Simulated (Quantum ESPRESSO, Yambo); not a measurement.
# A GW chain in Yambo: MoS2 (2H monolayer), part 3 of 3

Wanted: ground state, empty states, screening and self-energy for MoS2 (2H monolayer).

Quantum ESPRESSO 7.5 and Yambo 5.3.0; PBE and many-body steps on it, plane waves. Known limits of the many-body steps: not at the basis limit; no spin-orbit coupling.

So far. Step 3 (Bands along the symmetry lines): The gap is 1.657 eV, as in the run before at this level. Step 4 (Empty states on the mesh, 6×6×1 mesh, 79 bands): On this mesh the gap is 1.657 eV.

**6. Screening and self-energy, 6×6×1 mesh, 79 bands, screening to 108.8 eV**

Now the one-shot GW correction: screening in the RPA, then the self-energy of the levels asked for.

This step: G0W0 on PBE, plane waves, norm-conserving pseudopotentials.

The input, gw1.in:

```
HF_and_locXC
gw0
dyson
ppa
em1d
rim_cut
rim_w
RandQpts= 3000000
RandGvec= 100 RL
CUTGeo= "slab z"
RandGvecW= 9 RL
EXXRLvcs= 72 Ry
VXCRLvcs= 288 Ry
Chimod= "HARTREE"
% BndsRnXp
 1 | 79 |
%
NGsBlkXp= 8 Ry
% LongDrXp
 1 | 1 | 0 |
%
% GbndRnge
 1 | 79 |
%
DysSolver= "n"
ExtendOut
PPAPntXp= 27.21138 eV
% QPkrange
 1 | 1 | 12 | 15 |
 7 | 7 | 12 | 15 |
%
```

On the command line:

```bash
> OMP_NUM_THREADS=2 mpirun -n 4 yambo -F gw1.in -J gw1 -C gw1 > gw1.log
```

The program printed:

```text
 Yambo, version 5.3.0

 [02] CORE Variables Setup
 =========================

  [... cell, symmetries and grids as in the set-up ...]

  [02.05] Energies & Occupations
  ==============================

  [X] === General ===
  [X] Electronic Temperature                        :  0.000000  0.000000 [eV K]
  [X] Bosonic    Temperature                        :  0.000000  0.000000 [eV K]
  [X] Finite Temperature mode                       : no
  [X] El. density                                   :  0.18495E+24 [cm-3]
  [X] Fermi Level                                   :  0.265298 [eV]

  [X] === Gaps and Widths ===
  [X] Conduction Band Min                           :  1.657324 [eV]
  [X] Valence Band Max                              :  0.000000 [eV]
  [X] Filled Bands                                  :  13
  [X] Empty Bands                                   :   14   79
  [X] Direct Gap                                    :  1.675645 [eV]
  [X] Direct Gap localized at k                     :   7
  [X] Indirect Gap                                  :  1.657324 [eV]
  [X] Indirect Gap between kpts                     :   1   7
  [X] Last valence band width                       :  0.962497 [eV]
  [X] 1st conduction band width                     :  1.095037 [eV]

 [03] Transferred momenta grid and indexing
 ==========================================

 IBZ Q-points                                      :   7
 BZ  Q-points                                      :   36

 K/Q-points units:
 rlu = crystal or reduced units; cc = cartesian coordinates; iku = interal k-units

 Q [1]          [rlu]:  0.000000  0.000000  0.000000
 Q [2]          [rlu]: -0.13403E-16  0.16667       0.0000
 Q [3]          [rlu]: -0.26805E-16  0.33333       0.0000
 Q [4]          [rlu]:  0.40208E-16 -0.50000       0.0000
 Q [5]          [rlu]:  0.166667  0.166667  0.000000
 Q [6]          [rlu]:  0.166667  0.333333  0.000000
 Q [7]          [rlu]:  0.333333  0.333333  0.000000

 [04] Coloumb potential Random Integration (RIM)
 ===============================================

 Performing RIM of v_slab

  [04.01] RIM initialization
  ==========================

  * Diagonal components only detected *

  8 x (sBL volume)        :  0.058105 [a.u.]
  sBZ random points       :  3000000
  Points outside the sBZ  :  24000829
  RL volume               :  0.261470 [a.u.]
  Integrated volume       :  0.261461 [a.u.]

  [04.02] RIM integrals
  =====================

  Gamma point sphere radius             :  0.047170 [a.u.]
  Points outside the sphere             :  2398884
  [Int_sBZ(q=0) 1/q^2]*(Vol_sBZ)^(-1/3) =:  7.613553
                                 should be <:  7.795600

  Summary of Coulomb integrals for non-metallic bands |Q|[au] RIM/Bare

  Q [1] 0.100000E-4 0.976648 * Q [2] 0.200893 1.066528
  Q [5] 0.347956 1.040626 * Q [3] 0.401785 1.032674
  Q [6] 0.531512 1.019833 * Q [4] 0.602678 1.015592
  Q [7] 0.695913 1.011635
  Non-periodic chartesian directions : none
  Optical renormalization            :  30.23562 [au]
  Polarizability dimension           : length

 [05] Coloumb potential CutOffslab
 =================================

 Cut directionsZ
 Slab Cutoff:Z
 Symmetry test passed : yes

 [06] Dipoles
 ============

  [06.01] Setup: observables and procedures
  =========================================

  [WARNING] [x,Vnl] slows the Dipoles computation. To neglect it rename the ns.kb_pp file

 [07] Dynamic Dielectric Matrix (PPA)
 ====================================

 [WR./gw1//ndb.pp]---------------------------------------------------------------
  Brillouin Zone Q/K grids (IBZ/BZ)                :    7   36    7   36
  RL vectors                                       :  12105 [WF]
  Coulomb cutoff potential                         : slab z
  Electronic Temperature                           :  0.000000 [K]
  Bosonic    Temperature                           :  0.000000 [K]
  PPA    diel. fun.  energies                      : Perdew, Burke & Ernzerhof(X)+Perdew, Burke & Ernzerhof(C)
  wavefunctions                                    : Perdew, Burke & Ernzerhof(X)+Perdew, Burke & Ernzerhof(C)
  Global Gauge                                     : length
  X matrix size                                    :   383
  X band range                                     :    1   79
  X e/h energy range                               : -1.000000 -1.000000 [eV]
  X Time ordering                                  : R
  X Hxc Kernel                                     : HARTREE
  X Drude frequency                                :  0.000000  0.000000
  X poles                                          :  100.0000 [o/o]
  RL vectors in the sum                            :  12105
  [r,Vnl] included                                 : yes
  Field direction                                  :  0.707107E-5  0.707107E-5   0.00000
  BZ energy Double Grid                            : no
  BZ energy DbGd points                            : 0
  BZ Q point size factor                           : -1.000000
  X Optical Averaged directions                    : none

 [08] Local Exchange-Correlation + Non-Local Fock
 ================================================

 [VXC] Plane waves :   78259
 [EXS] Plane waves :   9759

 QP @ state[ 1 ] K range:  1  1
 QP @ state[ 1 ] b range:  12  15
 QP @ state[ 2 ] K range:   7   7
 QP @ state[ 2 ] b range:  12  15

 [xc] Functional : Perdew, Burke & Ernzerhof(X)+Perdew, Burke & Ernzerhof(C)
 [xc] LIBXC used to calculate xc functional
  PP Number of Atomic Species                      :  2
  NLCC RL compoments                               :   78259
  PP Number of Atomic Species                      :  2
  NLCC RL compoments                               :   78259

 [xc] E_xc :  -12.42143 [Ha]
      E_xc :  -24.84285 [Ry]

  Local XC kind (lXC) : Perdew, Burke & Ernzerhof(X)+Perdew, Burke & Ernzerhof(C)
  Non-Local XC kind (nlXC) : Hartree-Fock

  Corrections @ K [1] :  [eV]
 <12|nlXC|12> = -17.83048  0.47161E-17 <12|lXC|12> = -16.07671  0.37763E-15
 <13|nlXC|13> = -16.33797 -0.40690E-17 <13|lXC|13> = -15.34936  0.18882E-15
 <14|nlXC|14> = -11.15460  0.35068E-18 <14|lXC|14> = -15.61704  0.37763E-15
 <15|nlXC|15> = -11.15460  0.26553E-18 <15|lXC|15> = -15.61704  0.12820E-31

  Corrections @ K [7] :  [eV]
 <12|nlXC|12> = -17.62196  0.99440E-17 <12|lXC|12> = -14.49069 -0.94408E-16
 <13|nlXC|13> = -16.85911  0.51343E-17 <13|lXC|13> = -16.36297  0.66381E-17
 <14|nlXC|14> = -13.44913  0.50982E-17 <14|lXC|14> = -17.57913 -0.18882E-15
 <15|nlXC|15> = -10.37566  0.66526E-18 <15|lXC|15> = -15.33098 -0.23602E-16

  [08.01] Hartree-Fock occupations report
  =======================================

  [Hartree-Fock] === General ===
  [Hartree-Fock] Electronic Temperature             :  0.000000  0.000000 [eV K]
  [Hartree-Fock] Bosonic    Temperature             :  0.000000  0.000000 [eV K]
  [Hartree-Fock] Finite Temperature mode            : no
  [Hartree-Fock] El. density                        :  0.18495E+24 [cm-3]
  [Hartree-Fock] Fermi Level                        :  0.265298 [eV]

  [Hartree-Fock] === Gaps and Widths ===
  [Hartree-Fock] Conduction Band Min                :  1.934129 [eV]
  [Hartree-Fock] Valence Band Max                   : -0.286826 [eV]
  [Hartree-Fock] Filled Bands                       :  13
  [Hartree-Fock] Empty Bands                        :   14   79
  [Hartree-Fock] Direct Gap                         :  2.581975 [eV]
  [Hartree-Fock] Direct Gap localized at k          :  2
  [Hartree-Fock] Indirect Gap                       :  2.220955 [eV]
  [Hartree-Fock] Indirect Gap between kpts          :   2   5
  [Hartree-Fock] Last valence band width            :  0.701788 [eV]
  [Hartree-Fock] 1st conduction band width          :  5.280666 [eV]

 [09] Dyson equation: Newton solver
 ==================================

  [09.01] RIM-W interpolation
  ===========================

  [WARNING] RIM-W works only for 2D semiconductors with slab cutoff
  Found compatible q grid: 2D
  q_min[ 1 ]:  0.16667      0.71655E-12   0.0000     [rlu]
   0.166667  0.083333  0.000000 [iku]
  q_min[ 2 ]:  0.13403E-16  0.16667       0.0000     [rlu]
  -0.12084E-10  0.16667       0.0000     [iku]
  G-vectors :   9
  G-vectors loaded:   65
  Number of interpolated frequencies:  2

  Evaluating coefficients q = 0
  Evaluating coefficients q = 0

  [09.02] RIM-W integrals
  =======================

  8 x (sBL volume)        :  0.058105 [a.u.]
  sBZ random points       :  3000000
  Points outside the sBZ  :  24000829
  RL volume               :  0.261470 [a.u.]
  Integrated volume       :  0.261461 [a.u.]

  [09.03] RIM integrals
  =====================

  Comparison between head Wc = W - v averages: < Wc > [au] RIM-W/RIM

   < -Wc [Q = 1] > 0.421722E-1 0.608428E-4 * < -Wc [Q = 2] > 0.005298 0.005083
   < -Wc [Q = 3] > 0.914397E-3 0.895847E-3 * < -Wc [Q = 4] > 0.307603E-3 0.304304E-3
   < -Wc [Q = 5] > 0.001334 0.001300 * < -Wc [Q = 6] > 0.435266E-3 0.430219E-3
   < -Wc [Q = 7] > 0.207197E-3 0.205801E-3

  Comparison between head Wc = W - v averages: < Wc > [au] RIM-W/RIM

   < -Wc [G = 1,G`=0] > 0.421722E-1 0.608428E-4 * < -Wc [G = 2,G`=0] >-0.002934 0.000000
   < -Wc [G = 3,G`=0] >-0.002934 0.000000 * < -Wc [G = 4,G`=0] > 0.519387E-4  0.00000
   < -Wc [G = 5,G`=0] > 0.519387E-4  0.00000 * < -Wc [G = 6,G`=0] > 0.166820E-3  0.00000
   < -Wc [G = 7,G`=0] > 0.166820E-3  0.00000 * < -Wc [G = 8,G`=0] >-0.396764E-4  0.00000
   < -Wc [G = 9,G`=0] >-0.396764E-4  0.00000

 [10] G0W0 (W PPA)
 =================

 [  GW  ] Bands range     :    1   79
 [GW/PPA] G damping       :  0.100000 [eV]

 QP @ state[ 1 ] K range:  1  1
 QP @ state[ 1 ] b range:  12  15
 QP @ state[ 2 ] K range:   7   7
 QP @ state[ 2 ] b range:  12  15

  Sc/G bands                                       :    1   79
  Sc/G damping                                     :  0.100000 ev
  Sc bands terminator                              : no
  Sx RL components                                 :   9759

  QP @ state[ 1 ] K range                          :  1  1
  QP @ state[ 1 ] b range                          :  12  15
  QP @ state[ 2 ] K range                          :   7   7
  QP @ state[ 2 ] b range                          :  12  15
  GF energies kind                                 : Perdew, Burke & Ernzerhof(X)+Perdew, Burke & Ernzerhof(C)
  GF WF`s kind                                     : Perdew, Burke & Ernzerhof(X)+Perdew, Burke & Ernzerhof(C)
  Xs energies kind                                 : Perdew, Burke & Ernzerhof(X)+Perdew, Burke & Ernzerhof(C)
  Xs WF`s kind                                     : Perdew, Burke & Ernzerhof(X)+Perdew, Burke & Ernzerhof(C)

 [14] Game Over & Game summary
```

This step gave:

* G0W0 gap on the points computed: 2.603 eV
* starting gap on the mesh: 1.657 eV
* k of the valence top: 0.3333, 0.3333, 0
* k of the conduction bottom: 0.3333, 0.3333, 0
* least direct G0W0 gap on the computed points: 2.603 eV
* Z at the valence top: 0.7385
* Z at the conduction bottom: 0.7343

The gap on the mesh goes from 1.66 eV to 2.60 eV, a correction of +0.95 eV.

Limits: finite bands, cutoff and mesh; no spin-orbit coupling. v1 is the top filled band, c1 the lowest empty one. The levels before and after the correction (eV, zero at the valence-band top of each column):

```csv
,conduction bottom,valence top
Kohn-Sham,1.66,0.00
G0W0,2.60,0.00
```

```csv
,level,energy (eV)
Kohn-Sham,(0.333 0.333 0) v2,-2.145
Kohn-Sham,(0.333 0.333 0) v1,-0.018
Kohn-Sham,(0.333 0.333 0) c1,1.657
Kohn-Sham,(0.333 0.333 0) c2,3.058
G0W0,(0.333 0.333 0) v2,-2.668
G0W0,(0.333 0.333 0) v1,0.000
G0W0,(0.333 0.333 0) c1,2.603
G0W0,(0.333 0.333 0) c2,3.922
```

**7. Where the time went**

Times are wall times on the hardware named with each run, good to a factor of about two.

```csv
step,time,memory (GiB)
ground state,20 s,0.8
bands along the symmetry lines,9.7 s,0.7
empty states on the mesh,14 s,0.69
```

**8. Summary of results**

```
PBE gap              : 1.66 eV, indirect (only 18 meV under the direct gap)
G0W0 gap on the mesh : 2.60 eV
GW settings          : 6×6×1 mesh, 79 bands, screening to 108.8 eV, Godby-Needs plasmon pole
known limits         : not at the basis limit; no spin-orbit coupling
```

**Reading.** G0W0 moves the gap on the mesh from 1.66 eV to 2.60 eV (+0.95 eV), with Z of 0.74 and 0.73 at the edges. Only 2 of the mesh's irreducible points were corrected, so a valley elsewhere could overtake. The dearest step here is «screening and self-energy». Against experiment, by G0W0@PBE: the gap of 2.60 eV lies +0.44 eV from the measured 2.16 ± 0.02 eV (electronic, 5 K, on epitaxial graphene on SiC, 2017); the gap of 2.60 eV lies −0.15 eV from the measured 2.75 eV (electronic, 77 K, 2017); the direct gap of 2.60 eV lies +0.80 eV from the measured 1.8 eV (exciton, 300 K, 2017); the gap of 2.60 eV lies +0.20 eV from the measured 2.4 eV (electronic, on HOPG, 2021); the direct gap of 2.60 eV lies +0.70 eV from the measured 1.9 eV (exciton, suspended, 2023). An exciton line or allowed optical edge lies below the quasiparticle gap by the binding energy; a forbidden edge can push the onset above it. The computed sheet is free-standing; a substrate or cover screens it further and lowers both gap and binding, while the exciton line moves little. The calculation has static nuclei and no excitons; a measured gap holds zero-point and thermal motion, which mostly lowers it. Bands and cutoff are finite, so the gap is not at the basis limit. The miss can reach some tenths of an eV and take either sign; the mesh is an error of its own. In the G0W0 run levels were corrected at 2 k points alone, so a gap called «on the mesh» is the least over those, and an edge elsewhere would be missed. The many-body steps are scalar-relativistic: spin-orbit coupling is not in them.

[Paths, hosts, dates, memory and timing lines, banners, echoed tables and standing remarks are left out of the program output.]

[Logs are printed without paths, hosts, clocks, repeated set-up lines and the standing remarks that a program may print on its own settings, such as how far it seeks lower states.]

[Runs of the session that timed out or met a known fault of the program may be left out.]

[Hosts, paths, dates, database ids (printed as entryN), source tags and the programs' standing remarks are cut or masked in the printed files.]
